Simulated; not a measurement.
Computed results, one entry a study. Some values are withheld and marked by numbers in brackets.

```
The 2H-VOS monolayer under a gate
1.0
     2.93754    0.00000    0.00000
    -1.46877    2.54398    0.00000
     0.00000    0.00000   35.38784
S V O
1 1 1
Direct
  0.33333 0.66667 0.46344
  0.00000 0.00000 0.50905
  0.33333 0.66667 0.53656
# method: plane-wave DFT, r2SCAN-D4, built-in PAW (and 1 further level or step)
# program: unnamed code
# settings of one run: cutoff 500 eV, 54×54×1 k-mesh, Fermi-Dirac occupations, smearing width 0.02585 eV, collinear spin, 1 layers, stack 2H-VOS monolayer, gates one, above, added electrons 0, PAW set soft 2, distance from the layer to a gate 6 Å, starting moments -0.09 0.65 0.07 μB
# cost: 10 runs, 51 min in all on 4 threads of Arm Neoverse V1, shared host (the runs of this entry)
# notes: The program’s warnings: stability check not made and xc potential rough in thin density.
# gap with uncharged gates: none
# gate voltage at 10×10¹³ holes per cm²: -9.99 V
# gate voltage at 10×10¹³ electrons per cm²: +9.72 V
# total capacitance near 6.5×10¹³ holes per cm²: [1]
```

Fill in the bracketed values.

[1] total capacitance near 6.5×10¹³ holes per cm² (2H-VOS monolayer): 1.60 µF/cm². Plates 6 Å apart would give 1.48 µF/cm² in vacuum; the computed total runs from 1.6 to 1.66 µF/cm². A value over that of the plates means that the screening charge has its centre outside the outer atoms; a low density of states works the other way.

[Logs are printed without paths, hosts, clocks, repeated set-up lines and the standing remarks that a program may print on its own settings, such as how far it seeks lower states.]

[Hosts, paths, dates, database ids (printed as entryN), source tags and the programs' standing remarks are cut or masked in the printed files.]

[Maps of the electrostatic potential energy from the program leave out the sawtooth potential of an applied field or a dipole correction, so their vacuum need not be flat; planar profiles and work functions include it.]
